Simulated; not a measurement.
## Pt(111): dipole of the cell against applied field, fitted and tested on a withheld row

System: Pt(111), 5 Pt in the cell. Cell as run: a = 2.772, b = 2.772, c = 27.053 Å, angles 90.0, 90.0, 60.0°, 5 atoms. From the study “How Pt(111) screens a field”.

Method: plane-wave DFT, PBE, built-in PAW; screening of a field by a metal slab. The program's warnings: xc potential rough in thin density. The atoms are held at bulk positions with the tabulated experimental lattice constant.

Computed values, one withheld:

```
applied field (V/Å)  dipole of the cell (e·Å)
               -0.2                   -0.0894
               -0.1                   -0.0447
              -0.05                         ?
                  0                    0.0000
               0.05                    0.0224
                0.1                    0.0447
                0.2                    0.0894
                0.4                    0.1789
```

Q: Choose a law, fit it, and give the withheld dipole of the cell (applied field = -0.05 V/Å).

**Law.** In a weak field the induced dipole is proportional to the field, so the points should lie on a straight line whose intercept is the permanent dipole. In symbols, p = c0 + c1 F, with dipole of the cell in e·Å.

**Fit.** Least squares on 7 rows: the means are 0.0642857 for F and 0.0287571 for the value; the sums about the means are Sxx = 0.233571 and Sxy = 0.104439. So c1 = Sxy/Sxx = 0.447141 and c0 = 0.0287571 − c1 × 0.0642857 = 1.2385e-5.

```
applied field (V/Å)  computed       fit  computed − fit
               -0.2   -0.0894  -0.08942         0.00002
               -0.1   -0.0447  -0.04470         0.00000
                  0    0.0000   0.00001        -0.00001
               0.05    0.0224   0.02237         0.00003
                0.1    0.0447   0.04473        -0.00003
                0.2    0.0894   0.08944        -0.00004
                0.4    0.1789   0.17887         0.00003
```

The slope, 0.447 e Å²/V, is the response of the cell; times 14.40 eV Å it is a polarisability volume α of 6.44 Å³. Over the cell's area of 6.654 Å², 4πα/A = 12.2 Å, which in a slab model is d (1 − 1/ε).

**Prediction.** At applied field = -0.05 V/Å the law predicts -0.02234 e·Å. The computed value is -0.0224 e·Å, within one unit of its last digit of the prediction. The row lies between fitted rows, so this is an interpolation. The miss is of the size of the rounding of the printed values.

Measured cost of this study's runs, whether or not they are used above (SCF, PBE, Pt, 5 atoms, k-mesh 24×24×1, cutoff 420 eV): 8 runs, 38 to 51 s each, on 4 threads of Arm Neoverse N1, shared host.

[Logs are printed without paths, hosts, clocks, repeated set-up lines and the standing remarks that a program may print on its own settings, such as how far it seeks lower states.]

[Hosts, paths, dates, database ids (printed as entryN), source tags and the programs' standing remarks are cut or masked in the printed files.]

[Maps of the electrostatic potential energy from the program leave out the sawtooth potential of an applied field or a dipole correction, so their vacuum need not be flat; planar profiles and work functions include it.]
